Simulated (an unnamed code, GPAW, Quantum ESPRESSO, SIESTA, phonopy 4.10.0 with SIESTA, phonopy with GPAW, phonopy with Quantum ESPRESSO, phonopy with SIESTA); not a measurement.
# SrBe (Pm-3m): phonons from several programs, part 3 of 3

Wanted: supercells of SrBe (Pm-3m) of one size, with several sources of forces.

Quantum ESPRESSO 7.5; DFT LDA, plane waves, GBRV ultrasoft pseudopotentials (first level; the others are named where they enter).

So far, highest frequency (cm⁻¹): step 5 (from forces to phonons, Quantum ESPRESSO LDA (own cell)) 315; step 8 (force constants by phonopy, GPAW LDA (own cell)) 312.

The structure was built from a prototype and need not be the compound's stable phase.

## Step 12: From forces to phonons, SIESTA LDA DZP

Level of this step: DFT LDA, numerical atomic orbitals (DZP), PseudoDojo norm-conserving pseudopotentials converted to PSML (phonopy 4.10.0 with SIESTA).

File phonons.py:

```python
import numpy as np
import phonopy

ph = phonopy.load('phonopy_disp.yaml', produce_fc=False, is_nac=False)
f = np.load('forces.npy')
ph.forces = f - f.mean(axis=1, keepdims=True)
ph.produce_force_constants()
ph.symmetrize_force_constants()
ph.run_mesh([2, 2, 2], is_gamma_center=True)
for q, w, x in zip(ph.mesh.qpoints, ph.mesh.weights, ph.mesh.frequencies):
    print('q', np.round(q, 4), 'weight', w, 'THz', np.round(x, 3))
ph.run_mesh([15, 15, 15], is_gamma_center=True)
ph.run_thermal_properties(temperatures=[100, 300], cutoff_frequency=0.05)
for t, F, S, C in zip(*ph.thermal_properties.thermal_properties):
    print(f'T {t:.0f} K  F {F:.3f} kJ/mol  S {S:.3f} J/K/mol  Cv {C:.3f} J/K/mol')
```

The run is started by

```console
$ python phonons.py
```

Output:

```text
q [0. 0. 0.] weight 1 THz [-0.    -0.     0.    10.983 10.983 10.983]
q [-0.5  0.   0. ] weight 3 THz [ 2.318  3.148  3.148  5.18  10.897 10.897]
q [-0.5 -0.5  0. ] weight 3 THz [-4.137 -4.137  2.574  7.725  7.725 11.528]
q [-0.5 -0.5 -0.5] weight 1 THz [4.606 4.606 4.606 5.247 5.247 5.247]
T 100 K  F 5.921 kJ/mol  S 17.059 J/K/mol  Cv 22.448 J/K/mol
T 300 K  F -1.354 kJ/mol  S 52.349 J/K/mol  Cv 39.152 J/K/mol
```

Worked out from the results:

```
share of modes beyond 3i cm⁻¹ on the dense interpolated mesh       : 0.131
lowest frequency on the path                                       : -138.0 cm⁻¹
highest optical zone-centre mode (no LO-TO term)                   : 366.4 cm⁻¹
lowest optical zone-centre mode                                    : 366.4 cm⁻¹
lowest mode on the q mesh (acoustic ones at the zone centre apart) : -138 cm⁻¹
```

No LO-TO term; unit eigenvectors of the mass-weighted matrix. The modes at Γ (shares of kinetic energy by element, %):

```tsv
mode	frequency (cm⁻¹)	symmetry	Sr %	Be %
1	0.0	T1u	91	9
2	0.0	T1u	91	9
3	0.0	T1u	91	9
4	366.4	T1u	9	91
5	366.4	T1u	9	91
6	366.4	T1u	9	91
```

Frequencies (cm⁻¹) at each irreducible wavevector; negative means imaginary. Frequencies by wavevector:

```tsv
q (fractions)	star	mode 1	mode 2	mode 3	mode 4	mode 5	mode 6
0 0 0	1	0	0	0	366.4	366.4	366.4
-0.5 0 0	3	77.31	105	105	172.8	363.5	363.5
-0.5 -0.5 0	3	-138	-138	85.86	257.7	257.7	384.5
-0.5 -0.5 -0.5	1	153.6	153.6	153.6	175	175	175
```

The thermal lines of the log leave the imaginary modes out and are not taken as results.

The highest mode goes from 315 cm⁻¹ in the first level to 384 cm⁻¹ in the same cell.

## Step 13: Side by side: Quantum ESPRESSO LDA GBRV ultrasoft 45 (own cell) and SIESTA LDA DZP

Modes are paired by rank here, not by symmetry.

The SIESTA run has an energy shift of 0.002 Ry.

Numbers from this step:

```
root-mean-square difference             : 56.05 cm⁻¹
largest difference                      : 99.63 cm⁻¹
root-mean-square difference on the path : 62.6 cm⁻¹
largest difference on the path          : 178.6 cm⁻¹
```

The 12 of 21 modes that differ most. Frequencies side by side:

```tsv
q (reciprocal lattice)	mode	Quantum ESPRESSO LDA GBRV ultrasoft 45 (own cell) (cm⁻¹)	SIESTA LDA DZP (cm⁻¹)
0 0 0	4	303.7	366.4
0 0 0	5	303.7	366.4
0 0 0	6	303.7	366.4
-0.5 0 0	5	302.1	363.5
-0.5 0 0	6	302.1	363.5
-0.5 -0.5 0	1	-38.37	-138
-0.5 -0.5 0	2	-38.37	-138
-0.5 -0.5 0	4	173.8	257.7
-0.5 -0.5 0	5	173.8	257.7
-0.5 -0.5 0	6	314.7	384.5
-0.5 -0.5 -0.5	4	136.8	175
-0.5 -0.5 -0.5	5	136.8	175
```

Lines: Quantum ESPRESSO LDA GBRV ultrasoft 45 (own cell). Phonon branches along the path, in cm⁻¹:

```tsv
point	branch 1	branch 2	branch 3	branch 4	branch 5	branch 6
Γ	0	0	0	304	304	304
halfway	66	66	70	247	303	303
X	93	93	127	155	302	302
halfway	60	88	112	164	236	308
M	-38	-38	83	174	174	315
halfway	55	78	107	232	249	306
Γ	0	0	0	304	304	304
halfway	86	86	110	233	243	243
R	126	126	126	137	137	137
halfway	56	111	115	161	234	241
X	93	93	127	155	302	302
R	126	126	126	137	137	137
halfway	68	68	113	164	164	240
M	-38	-38	83	174	174	315
```

The same for SIESTA LDA DZP:

```tsv
point	branch 1	branch 2	branch 3	branch 4	branch 5	branch 6
Γ	0	0	0	366	366	366
X	77	105	105	173	364	364
M	-138	-138	86	258	258	384
Γ	0	0	0	366	366	366
R	154	154	154	175	175	175
X	77	105	105	173	364	364
R	154	154	154	175	175	175
M	-138	-138	86	258	258	384
```

The first set of phonon branches as a text plot (rows in cm⁻¹):

```
    374 |
    352 |
    330 |
    308 |****************************                   **     **
    287 | **     **           ***   ***                *      *
    265 |                    **       **             **
    243 |   *      *         *         **           *        *
    221 |    *      *      **            *         *        *
    199 |     *      *    ***             *       *
    178 |            ******                *     *         *  ***
    156 |      ******                       *** ********** ***
    134 |       ***                          *****     *****
    112 |      *   **      **          ******** *******   ****
     91 |    *****************        * **       *    ****  * ***
     69 |   **     *     *   ***     ***          **  *      *
     47 |  *        * *   *******   **              **        *
     25 | *          *   *     *** **
      4 |*              *        **
    -18 |             *                                        *
    -40 |              **                                       *
    -62 |
    -84 |
   -105 |
   -127 |
         Γ      X      M          Γ            R         R      M
```

Differences on the mesh leave out the acoustic modes at Γ and count each listed wavevector once.

The largest difference on the solved modes is 99.6 cm⁻¹, 32 % of the first level's highest frequency, between 38i and 138i cm⁻¹ as paired by rank; along the path, away from Γ and branch by branch, the interpolated bands part by up to 179 cm⁻¹.

## Step 14: The ladder

Results are set side by side.

No LO-TO term in any row. Ladder, by row:

```tsv
level	volume (Å³/atom)	highest (cm⁻¹)	mean of the real modes (cm⁻¹)	deepest imaginary point, path included (cm⁻¹; 0: none)	zero-point energy (eV/cell)	supercell
Quantum ESPRESSO LDA GBRV ultrasoft 45 (own cell)	24.25	314.7	161.1	-38.4	–	2x2x2
GPAW LDA 650 (own cell)	24.48	312.4	161	-28.9	–	2x2x2
SIESTA LDA DZP	24.25	384.5	211.6	-138	–	2x2x2
```

The highest mode spans 312.4 to 384.5 cm⁻¹ over the rows.

## Step 15: Summary of results

| Property | Result |
| --- | --- |
| space group after relaxation | Pm-3m |
| highest optical zone-centre mode (no LO-TO term) (first level) | 303.7 cm⁻¹ |
| lowest mode on the q mesh (acoustic ones at the zone centre apart) (first level) | -38.4 cm⁻¹ |
| highest frequency, Quantum ESPRESSO LDA GBRV ultrasoft 45 (own cell) | 314.7 cm⁻¹ |
| highest frequency, GPAW LDA 650 (own cell) | 312.4 cm⁻¹ |
| highest frequency, SIESTA LDA DZP | 384.5 cm⁻¹ |

In words: In the first level's cell, SIESTA LDA DZP misses Quantum ESPRESSO LDA GBRV ultrasoft 45 by 18 % of its highest frequency (root mean square). Each in its own relaxed cell, GPAW LDA 650 misses Quantum ESPRESSO LDA GBRV ultrasoft 45 by 1.1 % of its highest frequency (root mean square). With Quantum ESPRESSO LDA, SrBe is unstable, with a mode at 38i cm⁻¹, and its spectrum reaches 315 cm⁻¹. GPAW LDA 650 (own cell) and SIESTA LDA DZP stand 18 % apart by the same measure. Imaginary modes count as negative numbers here; near zero a small change of the force constants moves a frequency far, so these shares overstate differences in soft modes and another measure could rank the levels otherwise. Where modes are paired by rank, a crossing of modes can hide larger changes than these shares show. No phonons were obtained from SIESTA LDA SZ. These are harmonic frequencies at zero temperature: anharmonic shifts and linewidths and thermal expansion are left out. In a metal the frequencies hang on the k mesh and the smearing, most of all near Kohn anomalies. The unnamed code's run uses PAW files made for PBE under another functional. The q mesh stands for a supercell only 7.3 Å across, so branches between the solved wavevectors are rough. The structure is a hypothetical one, built on a prototype. The electrons are smeared by 0.1 eV in the forces, which acts like an electron temperature; in a metal or semimetal, modes can move by several per cent with it and with the k mesh.

Wall times in the study that this comes from, which may hold more runs than are used here (LDA, SrBe), on shared hosts:

| program | run | atoms | k-mesh | cutoff | basis | supercell | hardware | wall time |
| --- | --- | --- | --- | --- | --- | --- | --- | --- |
| unnamed code | SCF | 2 | 6×6×6 | 420 eV | – | – | 4 threads of Arm Neoverse V2 | 0.31 s |

[Host names and launcher messages were left out of these logs when they were recorded.]

[Logs are printed without paths, hosts, clocks, repeated set-up lines and the standing remarks that a program may print on its own settings, such as how far it seeks lower states.]

[Hosts, paths, dates, database ids (printed as entryN), source tags and the programs' standing remarks are cut or masked in the printed files.]
